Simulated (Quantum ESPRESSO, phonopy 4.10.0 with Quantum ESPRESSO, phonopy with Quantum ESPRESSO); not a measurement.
# MoS2, 2 layers: zone-centre modes from displaced atoms

Is this structure of MoS2, 2 layers stable at the zone centre?

Calculated with Quantum ESPRESSO 7.5; DFT PBEsol+D3(BJ), plane waves, GBRV ultrasoft pseudopotentials (first level).

## Step 1: Set-up

The cell holds 6 atoms: 2 Mo and 4 S. Cell: a = 3.160 Å, b = 3.160 Å, c = 24.290 Å, α = 90.0°, β = 90.0°, γ = 120.0°. Vacuum lies along c.

Structure file:

```
Mo S
1.0
     1.58000   -2.73664    0.00000
     1.58000    2.73664    0.00000
     0.00000    0.00000   24.29000
Mo S
2 4
Direct
  0.33333 0.66667 0.37340
  0.66667 0.33333 0.62660
  0.66667 0.33333 0.43804
  0.66667 0.33333 0.30877
  0.33333 0.66667 0.69123
  0.33333 0.66667 0.56196
```

## Step 2: The level's own cell, Quantum ESPRESSO PBEsol+D3(BJ)

A level has its own equilibrium cell, which is sought here; levels that aren't relaxed below take the first one's cell. Plane waves with GBRV ultrasoft potentials: the basis doesn't move with the atoms and converges with the cutoff.

Contents of relax.py:

```python
import os
import numpy as np
from ase.io import read, write
from ase.calculators.espresso import Espresso, EspressoProfile
from ase.constraints import FixSymmetry
from ase.optimize import BFGS
from ase.filters import FrechetCellFilter

def calculator(label):
    return Espresso(profile=EspressoProfile(command='mpirun -n 4 pw.x -nk 4', pseudo_dir=os.path.abspath('pseudo')), directory=label,
                    pseudopotentials={'Mo': 'Mo.upf', 'S': 'S.upf'}, kpts=(9, 9, 1),
                    input_data=dict(ecutwfc=54.0, ecutrho=324.0, occupations='smearing', smearing='gaussian', degauss=0.002, conv_thr=1e-10,
                                    mixing_beta=0.7, electron_maxstep=200, tprnfor=True, tstress=True, disk_io='none', vdw_corr='dft-d3', dftd3_version=4))

atoms = read('POSCAR')
atoms.set_constraint(FixSymmetry(atoms, symprec=1e-3))
atoms.calc = calculator('relax')
opt = BFGS(FrechetCellFilter(atoms, mask=[1, 1, 0, 0, 0, 1]), trajectory='relax.traj')
if not opt.run(fmax=0.002, steps=80):
    raise RuntimeError('relaxation not converged')
print('cell', atoms.cell.cellpar().round(4), 'volume per atom', round(atoms.get_volume() / len(atoms), 4))
```

Contents of POSCAR:

```
Mo S 
 1.0000000000000000
     1.5800000000000001   -2.7366402759588260    0.0000000000000000
     1.5800000000000001    2.7366402759588260    0.0000000000000000
     0.0000000000000000    0.0000000000000000   24.2899999999999991
 Mo  S  
   2   4
Direct
  0.3333333333333332  0.6666666666666665  0.3734046932894195
  0.6666666666666665  0.3333333333333333  0.6265953067105805
  0.6666666666666665  0.3333333333333333  0.4380403458213257
  0.6666666666666665  0.3333333333333333  0.3087690407575134
  0.3333333333333332  0.6666666666666665  0.6912309592424866
  0.3333333333333332  0.6666666666666665  0.5619596541786743
```

On the command line:

```console
> python relax.py
```

Log:

```text
[banners, grids, parts of the stress and lines that vanish by symmetry left out]
[clock times left out]
Step          Energy          fmax
BFGS:    0    -5105.895891        0.604209
BFGS:    1    -5105.912869        0.514844
BFGS:    2    -5105.939429        0.227036
BFGS:    3    -5105.942340        0.218396
[...]
BFGS:   10    -5105.972343        0.003126
BFGS:   11    -5105.972343        0.000606
cell [  3.1145   3.1145  24.29    90.      90.     120.    ] volume per atom 34.0074
```

The job ended after 8.6 min (4 MPI ranks of Arm Neoverse V2, shared host).

Relaxation path:

```csv
step,energy less that of the first step (eV),largest force (eV/Å),volume (Å³)
1,0.0000,0.4328,210.05
2,-0.0170,0.2991,209.45
3,-0.0435,0.2270,207.16
4,-0.0464,0.2184,206.81
5,-0.0613,0.0426,203.54
6,-0.0614,0.0448,203.55
7,-0.0673,0.1575,203.92
8,-0.0714,0.2100,204.11
9,-0.0753,0.1428,204.21
10,-0.0764,0.0267,204.13
11,-0.0765,0.0031,204.05
12,-0.0765,0.0006,204.04
```

```csv
cell as run,before,after,change
a (Å),3.160,3.114,-1.4 %
b (Å),3.160,3.114,-1.4 %
```

The atoms that moved most (Å, along periodic axes as changes of fractional coordinates times the final cell, across vacuum about the mean position):

```csv
atom,dx,dy,dz,length
S5,0.000,0.000,-0.132,0.132
S4,0.000,0.000,0.132,0.132
Mo2,0.000,0.000,-0.125,0.125
Mo1,0.000,0.000,0.125,0.125
S3,0.000,0.000,0.117,0.117
S6,0.000,0.000,-0.117,0.117
```

Final coordinates:

```
Mo S
1.0
     1.55723   -2.69720    0.00000
     1.55723    2.69720    0.00000
     0.00000    0.00000   24.29000
Mo S
2 4
Cartesian
  1.5572 0.8991 9.1947
  1.5572 -0.8991 15.0953
  1.5572 -0.8991 10.7574
  1.5572 -0.8991 7.6319
  1.5572 0.8991 16.6581
  1.5572 0.8991 13.5326
```

Worked out from the results:

- area per atom: 1.4 Å²

The cutoff is raised for this step, since the stress converges more slowly than the forces and a low one would shrink the cell.

## Step 3: Displaced cells, Quantum ESPRESSO PBEsol+D3(BJ) (own cell)

At the zone centre all cells move alike, so single atoms of the unit cell are moved, by 0.02 Å along the few directions that symmetry leaves unlike.

Contents of forces.py:

```python
import os
import numpy as np
from ase.io import read, write
from ase.calculators.espresso import Espresso, EspressoProfile
from glob import glob

def calculator(label):
    return Espresso(profile=EspressoProfile(command='mpirun -n 4 pw.x -nk 4', pseudo_dir=os.path.abspath('pseudo')), directory=label,
                    pseudopotentials={'Mo': 'Mo.upf', 'S': 'S.upf'}, kpts=(9, 9, 1),
                    input_data=dict(ecutwfc=40.0, ecutrho=240.0, occupations='smearing', smearing='gaussian', degauss=0.002, conv_thr=1e-10,
                                    mixing_beta=0.7, electron_maxstep=200, tprnfor=True, tstress=False, disk_io='none', vdw_corr='dft-d3', dftd3_version=4))

forces = []
for name in sorted(glob('POSCAR-*')):
    atoms = read(name, format='vasp')
    atoms.calc = calculator(name.replace('POSCAR', 'disp'))
    forces.append(atoms.get_forces())
    print(name, 'energy', round(atoms.get_potential_energy(), 6), 'eV  largest force', round(float(abs(forces[-1]).max()), 5), 'eV/A', flush=True)
np.save('forces.npy', np.array(forces))
```

Contents of POSCAR:

```
Mo S 
 1.0000000000000000
     1.5572319086697759   -2.6972047849835090    0.0000000000000000
     1.5572319086697752    2.6972047849835086    0.0000000000000000
     0.0000000000000000    0.0000000000000000   24.2899999999999991
 Mo  S  
   2   4
Direct
  0.3333333333333334  0.6666666666666667  0.3785375000000000
  0.6666666666666667  0.3333333333333334  0.6214624999999999
  0.6666666666666667  0.3333333333333334  0.4428730000000000
  0.6666666666666667  0.3333333333333334  0.3141985000000000
  0.3333333333333334  0.6666666666666667  0.6858015000000000
  0.3333333333333334  0.6666666666666667  0.5571270000000000
```

Contents of displace.py:

```python
import phonopy
from phonopy.interface.calculator import read_crystal_structure, write_supercells_with_displacements

cell, info = read_crystal_structure('POSCAR', interface_mode='vasp')
ph = phonopy.Phonopy(cell, supercell_matrix=[1, 1, 1], primitive_matrix='P')
ph.generate_displacements(distance=0.02, is_diagonal=False)
write_supercells_with_displacements('vasp', ph.supercell, ph.supercells_with_displacements)
ph.save('phonopy_disp.yaml')
print(len(ph.supercells_with_displacements), 'displaced supercells of', len(ph.supercell), 'atoms')
```

On the command line:

```console
> python displace.py
> python forces.py
```

Log:

```text
[banners, grids, parts of the stress and lines that vanish by symmetry left out]
POSCAR-001 energy -5105.939878 eV  largest force 0.37538 eV/A
POSCAR-002 energy -5105.937815 eV  largest force 0.64108 eV/A
[...]
POSCAR-008 energy -5105.94056 eV  largest force 0.36744 eV/A
POSCAR-009 energy -5105.940658 eV  largest force 0.35136 eV/A
```

The job ended after 7.1 min (4 MPI ranks).

The largest force components lie between 0.18 and 0.65 eV/Å. The forces are taken at 40 Ry, well under the cutoff of the relaxation, so they carry a larger basis error.

## Step 4: From forces to phonons, Quantum ESPRESSO PBEsol+D3(BJ) (own cell)

Forces over shifts give the constants, symmetry fills in the rest, and the drift of the forces is removed so that the acoustic modes vanish at Γ.

Contents of phonons.py:

```python
import numpy as np
import phonopy

ph = phonopy.load('phonopy_disp.yaml', produce_fc=False, is_nac=False)
f = np.load('forces.npy')
ph.forces = f - f.mean(axis=1, keepdims=True)
ph.produce_force_constants()
ph.symmetrize_force_constants()
ph.run_qpoints([[0, 0, 0]])
print('THz', np.round(ph.qpoints.frequencies[0], 3))
ph.set_irreps([0, 0, 0], degeneracy_tolerance=0.05)
ph.show_irreps()
```

On the command line:

```console
> python phonons.py
```

Log:

```text
THz [-0.     0.     0.     0.96   0.96   1.546  8.657  8.657  8.723  8.723
 11.705 11.705 11.71  11.71  12.27  12.408 14.28  14.322]

-------------------------------
  Irreducible representations
-------------------------------
q-point: [0. 0. 0.]
Point group: -3m
Point group at q-point: -3m

Original rotation matrices:

     1         2         3         4         5         6
 --------  --------  --------  --------  --------  --------
  1  0  0  -1  0  0   0 -1  0   0  1  0  -1  1  0   1 -1  0
  0  1  0   0 -1  0   1 -1  0  -1  1  0  -1  0  0   1  0  0
  0  0  1   0  0 -1   0  0  1   0  0 -1   0  0  1   0  0 -1

     7         8         9        10        11        12
 --------  --------  --------  --------  --------  --------
  0  1  0   0 -1  0   1 -1  0  -1  1  0  -1  0  0   1  0  0
  1  0  0  -1  0  0   0 -1  0   0  1  0  -1  1  0   1 -1  0
  0  0 -1   0  0  1   0  0 -1   0  0  1   0  0 -1   0  0  1

Transformation matrix:

 1.000  0.000  0.000
 0.000  1.000  0.000
 0.000  0.000  1.000

Rotation matrices after transformation matrix:

     E         i        C3        S6        C3        S6
 --------  --------  --------  --------  --------  --------
  1  0  0  -1  0  0   0 -1  0   0  1  0  -1  1  0   1 -1  0
  0  1  0   0 -1  0   1 -1  0  -1  1  0  -1  0  0   1  0  0
  0  0  1   0  0 -1   0  0  1   0  0 -1   0  0  1   0  0 -1

    C2'       sgd       C2'       sgd       C2'       sgd
 --------  --------  --------  --------  --------  --------
  0  1  0   0 -1  0   1 -1  0  -1  1  0  -1  0  0   1  0  0
  1  0  0  -1  0  0   0 -1  0   0  1  0  -1  1  0   1 -1  0
  0  0 -1   0  0  1   0  0 -1   0  0  1   0  0 -1   0  0  1

Character table:

  1 (  -0.000): Not found. Try adjusting tolerance value in IRREPS.
    ( 3,   0.0) ( 3, 180.0) ( 0,   0.0) ( 0,   0.0) ( 0,   0.0) ( 0,   0.0)
    ( 1, 180.0) ( 1,   0.0) ( 1, 180.0) ( 1,   0.0) ( 1, 180.0) ( 1,   0.0)

  4 (   0.960): Eg
    ( 2,   0.0) ( 2,   0.0) ( 1, 180.0) ( 1, 180.0) ( 1, 180.0) ( 1, 180.0)
    ( 0,   0.0) ( 0,   0.0) ( 0,   0.0) ( 0,   0.0) ( 0,   0.0) ( 0,   0.0)

  6 (   1.546): A1g
    ( 1,   0.0) ( 1,   0.0) ( 1,   0.0) ( 1,   0.0) ( 1,   0.0) ( 1,   0.0)
    ( 1,   0.0) ( 1,   0.0) ( 1,   0.0) ( 1,   0.0) ( 1,   0.0) ( 1,   0.0)

  7 (   8.657): Eu
    ( 2,   0.0) ( 2, 180.0) ( 1, 180.0) ( 1,   0.0) ( 1, 180.0) ( 1,   0.0)
    ( 0,   0.0) ( 0,   0.0) ( 0,   0.0) ( 0,   0.0) ( 0,   0.0) ( 0,   0.0)

  9 (   8.723): Eg
    ( 2,   0.0) ( 2,   0.0) ( 1, 180.0) ( 1, 180.0) ( 1, 180.0) ( 1, 180.0)
    ( 0,   0.0) ( 0,   0.0) ( 0,   0.0) ( 0,   0.0) ( 0,   0.0) ( 0,   0.0)

 11 (  11.705): Not found. Try adjusting tolerance value in IRREPS.
    ( 4,   0.0) ( 0,   0.0) ( 2, 180.0) ( 0,   0.0) ( 2, 180.0) ( 0,   0.0)
    ( 0,   0.0) ( 0,   0.0) ( 0,   0.0) ( 0,   0.0) ( 0,   0.0) ( 0,   0.0)

 15 (  12.270): A2u
    ( 1,   0.0) ( 1, 180.0) ( 1,   0.0) ( 1, 180.0) ( 1,   0.0) ( 1, 180.0)
    ( 1, 180.0) ( 1,   0.0) ( 1, 180.0) ( 1,   0.0) ( 1, 180.0) ( 1,   0.0)

 16 (  12.408): A1g
    ( 1,   0.0) ( 1,   0.0) ( 1,   0.0) ( 1,   0.0) ( 1,   0.0) ( 1,   0.0)
    ( 1,   0.0) ( 1,   0.0) ( 1,   0.0) ( 1,   0.0) ( 1,   0.0) ( 1,   0.0)

 17 (  14.280): Not found. Try adjusting tolerance value in IRREPS.
    ( 2,   0.0) ( 0,   0.0) ( 2,   0.0) ( 0,   0.0) ( 2,   0.0) ( 0,   0.0)
    ( 0,   0.0) ( 2,   0.0) ( 0,   0.0) ( 2,   0.0) ( 0,   0.0) ( 2,   0.0)
```

Worked out from the results:

| Property | Result |
| --- | --- |
| highest optical zone-centre mode (no LO-TO term) | 477.7 cm⁻¹ |
| lowest optical zone-centre mode | 32.02 cm⁻¹ |

No LO-TO term; unit eigenvectors of the mass-weighted matrix. The modes at Γ (shares of kinetic energy by element, %):

```csv
mode,frequency (cm⁻¹),Mo %,S %
1,0.0,60,40
2,0.0,60,40
3,0.0,60,40
4,32.0,60,40
5,32.0,60,40
6,51.6,61,39
7,288.8,0,100
8,288.8,0,100
9,291.0,0,100
10,291.0,0,100
11,390.4,40,60
12,390.4,40,60
13,390.6,40,60
14,390.6,40,60
15,409.3,0,100
16,413.9,0,100
17,476.3,40,60
18,477.7,39,61
```

Displacements in mode 4 (32.0 cm⁻¹), the largest set to 1:
```
Mo1  0.98 -0.10  0.00
Mo2 -0.98  0.10  0.00
S3   0.96 -0.10  0.00
S4   1.00 -0.11  0.00
S5  -1.00  0.11  0.00
S6  -0.96  0.10  0.00
```

Displacements in mode 18 (477.7 cm⁻¹), the largest set to 1:
```
Mo1  0.00  0.00  0.64
Mo2  0.00  0.00 -0.64
S3   0.00  0.00 -1.00
S4   0.00  0.00 -0.95
S5   0.00  0.00  0.95
S6   0.00  0.00  1.00
```

The lowest optical mode at Γ lies at 32 cm⁻¹. The 3 lowest optical modes, in which whole layers slide or breathe, lie at 32 and 52 cm⁻¹.

## Step 5: The level's own cell, Quantum ESPRESSO PBEsol+D2

A level has its own equilibrium cell, which is sought here; levels that aren't relaxed below take the first one's cell. Plane waves with GBRV ultrasoft potentials: the basis doesn't move with the atoms and converges with the cutoff.

The potential files stay those of the level before.

This step: DFT PBEsol+D2, plane waves, GBRV ultrasoft pseudopotentials (Quantum ESPRESSO 7.5).

Changes to relax.py since step 2:

```diff
@@ -12,3 +12,3 @@
                     input_data=dict(ecutwfc=54.0, ecutrho=324.0, occupations='smearing', smearing='gaussian', degauss=0.002, conv_thr=1e-10,
-                                    mixing_beta=0.7, electron_maxstep=200, tprnfor=True, tstress=True, disk_io='none', vdw_corr='dft-d3', dftd3_version=4))
+                                    mixing_beta=0.7, electron_maxstep=200, tprnfor=True, tstress=True, disk_io='none', vdw_corr='grimme-d2'))
```

POSCAR is that of step 3.

On the command line:

```console
> python relax.py
```

Log:

```text
[banners, grids, parts of the stress and lines that vanish by symmetry left out]
[clock times left out]
Step          Energy          fmax
BFGS:    0    -5105.549326        0.293851
BFGS:    1    -5105.551842        0.270029
BFGS:    2    -5105.568159        0.079646
BFGS:    3    -5105.568577        0.069808
[...]
BFGS:   12    -5105.571225        0.003112
BFGS:   13    -5105.571228        0.000115
cell [  3.1442   3.1442  24.29    90.      90.     120.    ] volume per atom 34.6588
```

Elapsed: 12 min, on 4 MPI ranks.

Relaxation path:

```csv
step,energy less that of the first step (eV),largest force (eV/Å),volume (Å³)
1,0.0000,0.0661,204.04
2,-0.0025,0.0667,204.33
3,-0.0188,0.0796,207.97
4,-0.0193,0.0698,208.13
5,-0.0197,0.0311,208.25
6,-0.0198,0.0311,208.22
7,-0.0199,0.0335,208.17
8,-0.0200,0.0466,208.12
9,-0.0204,0.0804,208.01
10,-0.0209,0.0961,207.90
11,-0.0216,0.0723,207.84
12,-0.0218,0.0285,207.89
13,-0.0219,0.0031,207.94
14,-0.0219,0.0001,207.95
```

```csv
cell as run,before,after,change
a (Å),3.114,3.144,+1.0 %
b (Å),3.114,3.144,+1.0 %
```

The atoms that moved most (Å, along periodic axes as changes of fractional coordinates times the final cell, across vacuum about the mean position):

```csv
atom,dx,dy,dz,length
S3,0.000,0.000,-0.057,0.057
S6,0.000,0.000,0.057,0.057
Mo1,0.000,0.000,-0.047,0.047
Mo2,0.000,0.000,0.047,0.047
S5,0.000,0.000,0.038,0.038
S4,0.000,0.000,-0.038,0.038
```

The relaxed structure:

```xyz
6
Lattice="1.5721 -2.7229 0.0000 1.5721 2.7229 0.0000 0.0000 0.0000 24.2900" Properties=species:S:1:pos:R:3
Mo    1.5721    0.9076    9.1472
Mo    1.5721   -0.9076   15.1428
S     1.5721   -0.9076   10.7000
S     1.5721   -0.9076    7.5941
S     1.5721    0.9076   16.6959
S     1.5721    0.9076   13.5900
```

Worked out from the results:

```
area per atom : 1.427 Å²
```

The cutoff is raised for this step, since the stress converges more slowly than the forces and a low one would shrink the cell.

## Step 6: Displaced cells, Quantum ESPRESSO PBEsol+D2 (own cell)

Changes to forces.py since step 3:

```diff
@@ -10,3 +10,3 @@
                     input_data=dict(ecutwfc=40.0, ecutrho=240.0, occupations='smearing', smearing='gaussian', degauss=0.002, conv_thr=1e-10,
-                                    mixing_beta=0.7, electron_maxstep=200, tprnfor=True, tstress=False, disk_io='none', vdw_corr='dft-d3', dftd3_version=4))
+                                    mixing_beta=0.7, electron_maxstep=200, tprnfor=True, tstress=False, disk_io='none', vdw_corr='grimme-d2'))
```

Contents of POSCAR:

```
Mo S 
 1.0000000000000000
     1.5720755963802082   -2.7229148062696633    0.0000000000000000
     1.5720755963802082    2.7229148062696633    0.0000000000000000
     0.0000000000000000    0.0000000000000000   24.2899999999999991
 Mo  S  
   2   4
Direct
  0.3333333333333333  0.6666666666666666  0.3765834000000000
  0.6666666666666666  0.3333333333333334  0.6234166000000000
  0.6666666666666666  0.3333333333333334  0.4405095999999999
  0.6666666666666666  0.3333333333333334  0.3126435000000000
  0.3333333333333333  0.6666666666666666  0.6873565000000000
  0.3333333333333333  0.6666666666666666  0.5594904000000001
```

displace.py is that of step 3.

On the command line:

```console
> python displace.py
> python forces.py
```

Log:

```text
[banners, grids, parts of the stress and lines that vanish by symmetry left out]
POSCAR-001 energy -5105.538795 eV  largest force 0.36417 eV/A
POSCAR-002 energy -5105.536693 eV  largest force 0.63049 eV/A
[...]
POSCAR-008 energy -5105.53941 eV  largest force 0.36115 eV/A
POSCAR-009 energy -5105.539497 eV  largest force 0.34615 eV/A
```

Wall time 7.3 min (4 MPI ranks); 29 min of CPU time.

The largest force components lie between 0.18 and 0.63 eV/Å. The forces are taken at 40 Ry, well under the cutoff of the relaxation, so they carry a larger basis error.

[end of part 1 of 2]

[Host names and launcher messages were left out of these logs when they were recorded.]

[Logs are printed without paths, hosts, clocks, repeated set-up lines and the standing remarks that a program may print on its own settings, such as how far it seeks lower states.]

[Hosts, paths, dates, database ids (printed as entryN), source tags and the programs' standing remarks are cut or masked in the printed files.]
